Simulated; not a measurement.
# The 2H-MoSe2 bilayer (2H stacking) under a gate, part 3 of 4

Wanted: Fermi level and gate voltage of the 2H-MoSe2 bilayer (2H stacking) as it is charged.

Plane-wave DFT, LDA, built-in PAW (the session's first sound run).

So far. Step 9 (Gated layer, added electrons -10×10¹³ per cm²): Against the uncharged case this takes -9.81 V.

### 10. The series together

This step: plane-wave DFT, LDA, built-in PAW; charging by gates.

The potential behind each gate is read from every run and counted from the uncharged case.

Voltage on the gate against the layer's Fermi level, from the uncharged case. Table of gate voltage by added electrons:

```csv
added electrons (10¹³ per cm²),gate voltage (V)
-10.00,-9.81
-3.00,-3.33
-1.00,-1.45
0.00,0
1.00,1.43
3.00,3.23
10.00,9.05
```

Charge step over voltage step between neighbouring densities. Total capacitance against added electrons:

```csv
added electrons (10¹³ per cm²),total capacitance (µF/cm²)
-6.50,1.73
-2.00,1.70
-0.50,1.11
0.50,1.12
2.00,1.78
6.50,1.93
```

Work function of the face away from the gate. Table of work function of the far face by added electrons:

```csv
added electrons (1e13 /cm²),work function of the far face (eV)
-10.00,5.27
-3.00,5.27
-1.00,5.27
0.00,4.77
1.00,4.27
3.00,4.30
10.00,4.40
```

By hand: 10¹³ electrons per cm² are 0.001 e/Å², which by Gauss's law end a field of 0.181 V/Å. At 10×10¹³ holes per cm² the field towards a gate is 1.810 V/Å, which over the 6 Å from the outer atoms would drop 10.86 V; the run needs 9.81 V.

### 11. Relaxing the charged layer, added electrons -10×10¹³ per cm²

This step: plane-wave DFT, LDA, built-in PAW.

The charged layer is pulled towards the gate and its bonds change, so the atoms are relaxed with one height held.

input.yaml reads:

```yaml
crystal:
  lattice:
    - [3.2462035272, 0.0, 0.0]
    - [-1.6231017636, 2.8112947204, 0.0]
    - [0.0, 0.0, 49.8720709938]
  atoms:
    - { symbol: Se, position: [0.3333333333, 0.6666666667, 0.4030311876] }
    - { symbol: Mo, position: [0.0, 0.0, 0.4362094431] }
    - { symbol: Se, position: [0.3333333333, 0.6666666667, 0.4694693801] }
    - { symbol: Se, position: [0.0, 0.0, 0.5305306199] }
    - { symbol: Mo, position: [0.3333333333, 0.6666666667, 0.5637905569] }
    - { symbol: Se, position: [0.0, 0.0, 0.5969688124] }
  periodic: [true, true, false]
  symmetry: { detect: true }
total_charge: 0.09126
kpoints:
  mp_grid: { grid: [18, 18, 1] }
hamiltonian:
  xc: lda
scf:
  occupations: { method: fermi_dirac, width: 0.05 }
  convergence: { dr2_threshold: 1.0e-09 }
relax:
  f_tol: 0.003
  max_steps: 50
  constraints: [{ site: 3, fix: z }]
external_charges:
  - { charge: 0, barrier: 10, axis: 3, height: 34.272, sigma: 0.25 }
  - { charge: -0.09126, axis: 3, height: 35.772, sigma: 0.5 }
output:
  write_potential: true
  write_density: true
  volumetric_format: npy
```

Command:

```
$ dft run input.yaml --threads 4 --pin off --max-ram 12288MiB --backend cpu --events-out ev --progress --plain --runs-dir out
```

Numbers of over 12 decimals in the logs are rounded to 6 here.

Output:

```text
[...]
Crystal: 6 atoms, lattice volume = 455.134 Å³
Basis set: ecut = 420 eV, 9083 PW (Γ)
Bands: 56, of which v1, the nominal top of the filled ones, is band 46 counted from 1 (45 counted from 0)
Symmetry: 6 space group operations
k-points: 37 of 324 (time reversal used)
[...]
SCF iter   1: F=—  HF=-31224.265399 eV  |F-HF|=—  |Δ(HF+E_count)|=         —  Δρ=3.63e-2  dr2=8.43e0  ethr=3.10e-3  ⟨swp⟩=21.6  Hψ=16016  notcnv=0
[...]
SCF iter  14: F=-31222.118014 eV  HF=-31222.118014 eV  |F-HF|=2.18e-11  |Δ(HF+E_count)|=   5.95e-9  Δρ=1.93e-7  dr2=2.86e-10  ethr=1.09e-12  ⟨swp⟩=15.4  Hψ=18722  notcnv=0
SCF 1 converged in 14 iterations: F = -31222.118014 eV  dr2 = 2.86e-10
[...]
relax step   1: F+E_penalty+E_count = -31222.11801438 eV  Δ(F+E_penalty+E_count) = +0.000e0 eV  max|allowed force component| = 2.320e-1 eV/Å  Δτ_max = 0.0000 Å  (14 SCF iters, accepted)
[...]
SCF iter  14: F=-31222.119728 eV  HF=-31222.119728 eV  |F-HF|=1.16e-10  |Δ(HF+E_count)|=  3.64e-11  Δρ=6.88e-8  dr2=5.04e-11  ethr=1.09e-12  ⟨swp⟩=13.8  Hψ=15803  notcnv=0
SCF 2 converged in 14 iterations: F = -31222.119728 eV  dr2 = 5.04e-11
[...]
relax step   2: F+E_penalty+E_count = -31222.11972804 eV  Δ(F+E_penalty+E_count) = -1.714e-3 eV  max|allowed force component| = 1.274e-1 eV/Å  Δτ_max = 0.1309 Å  (14 SCF iters, accepted)
SCF iter   1: F=—  HF=-31222.126189 eV  |F-HF|=—  |Δ(HF+E_count)|=         —  Δρ=2.35e-3  dr2=2.86e-2  ethr=3.14e-4  ⟨swp⟩=5.7  Hψ=5232  notcnv=0  defer=74
[...]
SCF iter  11: F=-31222.121003 eV  HF=-31222.121003 eV  |F-HF|=1.56e-10  |Δ(HF+E_count)|=  2.00e-10  Δρ=2.55e-7  dr2=5.89e-10  ethr=1.09e-12  ⟨swp⟩=13.0  Hψ=20032  notcnv=0
SCF 3 converged in 11 iterations: F = -31222.121003 eV  dr2 = 5.89e-10
relax step   3: F+E_penalty+E_count = -31222.12100277 eV  Δ(F+E_penalty+E_count) = -1.275e-3 eV  max|allowed force component| = 7.550e-3 eV/Å  Δτ_max = 0.0557 Å  (11 SCF iters, accepted)
SCF iter   1: F=—  HF=-31222.121232 eV  |F-HF|=—  |Δ(HF+E_count)|=         —  Δρ=2.71e-4  dr2=3.82e-4  ethr=4.05e-6  ⟨swp⟩=3.0  Hψ=4342  notcnv=0  defer=74
[...]
SCF iter   9: F=-31222.121018 eV  HF=-31222.121018 eV  |F-HF|=7.42e-10  |Δ(HF+E_count)|=  5.57e-10  Δρ=2.29e-7  dr2=5.45e-10  ethr=1.09e-12  ⟨swp⟩=13.2  Hψ=18731  notcnv=0
SCF 4 converged in 9 iterations: F = -31222.121018 eV  dr2 = 5.45e-10
relax step   4: F+E_penalty+E_count = -31222.12101796 eV  Δ(F+E_penalty+E_count) = -1.519e-5 eV  max|allowed force component| = 1.786e-3 eV/Å  Δτ_max = 0.0064 Å  (9 SCF iters, accepted)
[...]
the band table was solved once a step of the walk had ended and its energy, with any forces and stress, was formed, with the checks that follow a solve (14795 applications of the Hamiltonian). They found nothing against the state; the energy, forces and stress were not computed again (output.eigenvalues in the input reference)
[...]
SCF converged after 9 iterations
Free energy (F): -31222.121018 eV
[...]
Internal energy: -31222.115110 eV  (E = F + TS)
E sigma→0 (E₀):  -31222.118064 eV
Entropy (-TS):   -0.005908 eV (-0.985 meV/atom)
Fermi energy:    -9.864368 eV
[...]
--- Forces (eV/Å), atoms and charges each counted from 1 ---
  atom   1  Se     0.00000000    -0.00000000     0.00017415
  atom   2  Mo     0.00000000     0.00000000     0.00152869
  atom   3  Se     0.00000000    -0.00000000    -0.00152948
  atom   4  Se     0.00000000     0.00000000     0.08476576
  atom   5  Mo     0.00000000    -0.00000000    -0.00178644
  atom   6  Se     0.00000000     0.00000000    -0.00098063
  external charge   1     0.00000000     0.00000000     0.00005590
  external charge   2     0.00000000     0.00000000    -0.08256803
  max |Σ_I F_I| component, the external charges' with the atoms': 3.40e-4 eV/Å
--- Band table (eV; the first three rows and the last of 37) ---
  k-point 0: bands = [... 42 lower, -10.9657, -10.9657, -10.5019, -9.6838, -7.1763, -7.1763, -6.9377, -6.9377, ... 6 higher]
  k-point 1: bands = [... 42 lower, -11.0416, -10.8836, -10.4607, -9.7367, -7.3134, -7.1179, -7.1151, -6.9946, ... 6 higher]
  k-point 2: bands = [... 42 lower, -11.1659, -10.8193, -10.4141, -9.9255, -7.6073, -7.5209, -7.2064, -7.2037, ... 6 higher]
  k-point 36: bands = [... 42 lower, -12.2683, -11.9463, -10.2425, -9.8645, -8.5852, -8.2393, -7.8511, -7.0759, ... 6 higher]
--- Relaxed structure (4 steps of the walk, 4 accepted, 0 SCFs on fresh bases) ---
  F+E_penalty+E_count = -31222.12101796 eV   max|allowed force component| = 1.786e-3 eV/Å
  cell:  # Å, volume = 455.1343 Å³
    - [3.246204, 0.0, 0.0]
    - [-1.623102, 2.811295, 0.0]
    - [0.0, 0.0, 49.8720709938]
  atoms:
    - { symbol: Se, position: [0.333333, 0.666667, 0.404653] }
    - { symbol: Mo, position: [1.018747258258302e-17, -5.0885221963063406e-17, 0.437847] }
    - { symbol: Se, position: [0.333333, 0.666667, 0.471056] }
    - { symbol: Se, position: [8.324943458152322e-18, -5.0885221963063406e-17, 0.5305306199] }
    - { symbol: Mo, position: [0.333333, 0.666667, 0.563689] }
    - { symbol: Se, position: [8.49099750611936e-18, -5.0885221963063406e-17, 0.597115] }
```

Elapsed: 2.4 min, on 4 threads of Arm Neoverse V1, shared host; peak memory 1.2 GiB; 9.5 min of CPU time.

The steps of the relaxation:

```csv
step,energy less that of the first step (eV),largest force component (eV/Å)
1,0.0000,0.2320
2,-0.0017,0.1274
3,-0.0030,0.0076
4,-0.0030,0.0018
```

Forces are held to the 6 operations that the run works with; a distortion that breaks them can't arise in this run.

The atoms that moved most (Å):

```csv
atom,dx,dy,dz,length
Mo2,0.000,0.000,0.082,0.082
Se1,0.000,0.000,0.081,0.081
Se3,0.000,0.000,0.079,0.079
Se6,0.000,0.000,0.007,0.007
Mo5,0.000,0.000,-0.005,0.005
```

Final coordinates:

```cif
data_structure
_symmetry_space_group_name_H-M 'P 1'
_symmetry_Int_Tables_number 1
_cell_length_a 3.2462
_cell_length_b 3.2462
_cell_length_c 49.8721
_cell_angle_alpha 90.000
_cell_angle_beta 90.000
_cell_angle_gamma 120.000
_cell_volume 455.13
loop_
_atom_site_label
_atom_site_type_symbol
_atom_site_fract_x
_atom_site_fract_y
_atom_site_fract_z
_atom_site_occupancy
Se1 Se 0.33333 0.66667 0.40465 1
Mo2 Mo 0.00000 0.00000 0.43785 1
Se3 Se 0.33333 0.66667 0.47106 1
Se4 Se 0.00000 0.00000 0.53053 1
Mo5 Mo 0.33333 0.66667 0.56369 1
Se6 Se 0.00000 0.00000 0.59711 1
```

This step gave:

```
energy at zero smearing                                                             : -31222.1181 eV
potential beyond the upper barrier and gate, less the barrier, from the Fermi level : 14.51 eV
```

The relaxation took 4 steps and lowered the energy by 0.0030 eV; the largest force on the free atoms ends at 0.0018 eV/Å.

### 12. Relaxing the charged layer, added electrons 10×10¹³ per cm²

Edit input.yaml of step 11 so:

```diff
@@ -14,3 +14,3 @@
   symmetry: { detect: true }
-total_charge: 0.09126
+total_charge: -0.09126
 kpoints:
@@ -28,3 +28,3 @@
   - { charge: 0, barrier: 10, axis: 3, height: 34.272, sigma: 0.25 }
-  - { charge: -0.09126, axis: 3, height: 35.772, sigma: 0.5 }
+  - { charge: 0.09126, axis: 3, height: 35.772, sigma: 0.5 }
 output:
```

Output:

```text
[...]
Crystal: 6 atoms, lattice volume = 455.134 Å³
Basis set: ecut = 420 eV, 9083 PW (Γ)
Bands: 56, of which v1, the nominal top of the filled ones, is band 46 counted from 1 (45 counted from 0)
Symmetry: 6 space group operations
k-points: 37 of 324 (time reversal used)
[...]
SCF iter   1: F=—  HF=-31225.194320 eV  |F-HF|=—  |Δ(HF+E_count)|=         —  Δρ=3.56e-2  dr2=8.80e0  ethr=3.10e-3  ⟨swp⟩=19.4  Hψ=13774  notcnv=0
[...]
SCF iter  14: F=-31223.013706 eV  HF=-31223.013706 eV  |F-HF|=6.11e-10  |Δ(HF+E_count)|=  8.08e-10  Δρ=2.19e-7  dr2=5.30e-10  ethr=1.09e-12  ⟨swp⟩=11.4  Hψ=18179  notcnv=0
SCF 1 converged in 14 iterations: F = -31223.013706 eV  dr2 = 5.30e-10
[...]
relax step   1: F+E_penalty+E_count = -31223.01370550 eV  Δ(F+E_penalty+E_count) = +0.000e0 eV  max|allowed force component| = 1.312e-1 eV/Å  Δτ_max = 0.0000 Å  (14 SCF iters, accepted)
[...]
SCF iter  11: F=-31223.014387 eV  HF=-31223.014387 eV  |F-HF|=2.95e-10  |Δ(HF+E_count)|=   1.20e-9  Δρ=2.28e-7  dr2=6.54e-10  ethr=1.09e-12  ⟨swp⟩=11.6  Hψ=17763  notcnv=0
SCF 2 converged in 11 iterations: F = -31223.014387 eV  dr2 = 6.54e-10
[...]
relax step   2: F+E_penalty+E_count = -31223.01438690 eV  Δ(F+E_penalty+E_count) = -6.814e-4 eV  max|allowed force component| = 8.396e-2 eV/Å  Δτ_max = 0.0378 Å  (11 SCF iters, accepted)
SCF iter   1: F=—  HF=-31223.015702 eV  |F-HF|=—  |Δ(HF+E_count)|=         —  Δρ=5.46e-4  dr2=1.23e-3  ethr=1.11e-5  ⟨swp⟩=3.1  Hψ=4237  notcnv=0  defer=51
[...]
SCF iter  10: F=-31223.015244 eV  HF=-31223.015244 eV  |F-HF|=2.29e-10  |Δ(HF+E_count)|=  3.02e-10  Δρ=1.13e-7  dr2=2.38e-10  ethr=1.09e-12  ⟨swp⟩=11.0  Hψ=13223  notcnv=0
SCF 3 converged in 10 iterations: F = -31223.015244 eV  dr2 = 2.38e-10
relax step   3: F+E_penalty+E_count = -31223.01524423 eV  Δ(F+E_penalty+E_count) = -8.573e-4 eV  max|allowed force component| = 7.829e-3 eV/Å  Δτ_max = 0.0136 Å  (10 SCF iters, accepted)
SCF iter   1: F=—  HF=-31223.015385 eV  |F-HF|=—  |Δ(HF+E_count)|=         —  Δρ=1.02e-4  dr2=3.09e-5  ethr=4.74e-7  ⟨swp⟩=2.8  Hψ=3832  notcnv=0  defer=50
[...]
SCF iter   9: F=-31223.015246 eV  HF=-31223.015246 eV  |F-HF|=1.40e-9  |Δ(HF+E_count)|=  6.55e-10  Δρ=1.22e-7  dr2=3.77e-10  ethr=1.09e-12  ⟨swp⟩=10.9  Hψ=15933  notcnv=0
SCF 4 converged in 9 iterations: F = -31223.015246 eV  dr2 = 3.77e-10
relax step   4: F+E_penalty+E_count = -31223.01524553 eV  Δ(F+E_penalty+E_count) = -1.303e-6 eV  max|allowed force component| = 8.091e-4 eV/Å  Δτ_max = 0.0024 Å  (9 SCF iters, accepted)
[...]
SCF converged after 9 iterations
Free energy (F): -31223.015246 eV
[...]
Internal energy: -31223.006174 eV  (E = F + TS)
E sigma→0 (E₀):  -31223.010710 eV
Entropy (-TS):   -0.009071 eV (-1.512 meV/atom)
Fermi energy:    -0.102734 eV
[...]
--- Forces (eV/Å), atoms and charges each counted from 1 ---
  atom   1  Se     0.00000000    -0.00000000    -0.00025661
  atom   2  Mo    -0.00000000     0.00000000     0.00021960
  atom   3  Se     0.00000000    -0.00000000     0.00066200
  atom   4  Se     0.00000000     0.00000000     0.07929876
  atom   5  Mo     0.00000000    -0.00000000     0.00052045
  atom   6  Se     0.00000000     0.00000000    -0.00080907
  external charge   1     0.00000000     0.00000000     0.00500270
  external charge   2     0.00000000     0.00000000    -0.08256015
  max |Σ_I F_I| component, the external charges' with the atoms': 2.08e-3 eV/Å
--- Band table (eV; the first three rows and the last of 37) ---
  k-point 0: bands = [... 42 lower, -2.3651, -2.3651, -2.0060, -1.1091, 0.9870, 1.4772, 1.4772, 1.6951, ... 6 higher]
  k-point 1: bands = [... 42 lower, -2.4420, -2.3255, -1.9679, -1.1503, 0.9632, 1.3652, 1.5438, 1.5666, ... 6 higher]
  k-point 2: bands = [... 42 lower, -2.5557, -2.2876, -1.9237, -1.3142, 0.7465, 1.1236, 1.3579, 1.4344, ... 6 higher]
  k-point 36: bands = [... 42 lower, -3.6779, -3.4121, -1.5621, -1.2549, 0.1139, 0.3799, 0.7509, 1.4634, ... 6 higher]
--- Relaxed structure (4 steps of the walk, 4 accepted, 0 SCFs on fresh bases) ---
  F+E_penalty+E_count = -31223.01524553 eV   max|allowed force component| = 8.091e-4 eV/Å
  cell:  # Å, volume = 455.1343 Å³
    - [3.246204, 0.0, 0.0]
    - [-1.623102, 2.811295, 0.0]
    - [0.0, 0.0, 49.8720709938]
  atoms:
    - { symbol: Se, position: [0.333333, 0.666667, 0.403528] }
    - { symbol: Mo, position: [9.428880502185402e-18, -5.0885221963063406e-17, 0.436717] }
    - { symbol: Se, position: [0.333333, 0.666667, 0.469998] }
[...]
- { symbol: Mo, position: [0.333333, 0.666667, 0.564054] }
    - { symbol: Se, position: [9.211785769424471e-18, -5.0885221963063406e-17, 0.597286] }
```

Run time: 2.2 min. Hardware: 4 threads; peak memory 1.2 GiB.

The steps of the relaxation:

```csv
step,energy less that of the first step (eV),largest force component (eV/Å)
1,0.0000,0.1312
2,-0.0007,0.0840
3,-0.0015,0.0078
4,-0.0015,0.0008
```

The run keeps the 6 symmetry operations that it works with, so distortions that break them were not tested.

The atoms that moved most (Å):

```csv
atom,dx,dy,dz,length
Se3,0.000,0.000,0.026,0.026
Mo2,0.000,0.000,0.025,0.025
Se1,0.000,0.000,0.025,0.025
Se6,0.000,0.000,0.016,0.016
Mo5,0.000,0.000,0.013,0.013
```

Final coordinates:

```xyz
6
Lattice="3.2462 0.0000 0.0000 -1.6231 2.8113 0.0000 0.0000 0.0000 49.8721" Properties=species:S:1:pos:R:3
Se    0.0000    1.8742   20.1248
Mo    0.0000    0.0000   21.7800
Se    0.0000    1.8742   23.4398
Se    0.0000    0.0000   26.4587
Mo    0.0000    1.8742   28.1305
Se    0.0000    0.0000   29.7879
```

This step gave:

| Property | Result |
| --- | --- |
| energy at zero smearing | -31223.0107 eV |
| potential beyond the upper barrier and gate, less the barrier, from the Fermi level | -4.220 eV |

The relaxation took 4 steps and lowered the energy by 0.0015 eV; the largest force on the free atoms ends at 8.1e-4 eV/Å.

[end of part 3 of 4]

[Logs are printed without paths, hosts, clocks, repeated set-up lines and the standing remarks that a program may print on its own settings, such as how far it seeks lower states.]

[Hosts, paths, dates, database ids (printed as entryN), source tags and the programs' standing remarks are cut or masked in the printed files.]

[Maps of the electrostatic potential energy from the program leave out the sawtooth potential of an applied field or a dipole correction, so their vacuum need not be flat; planar profiles and work functions include it.]
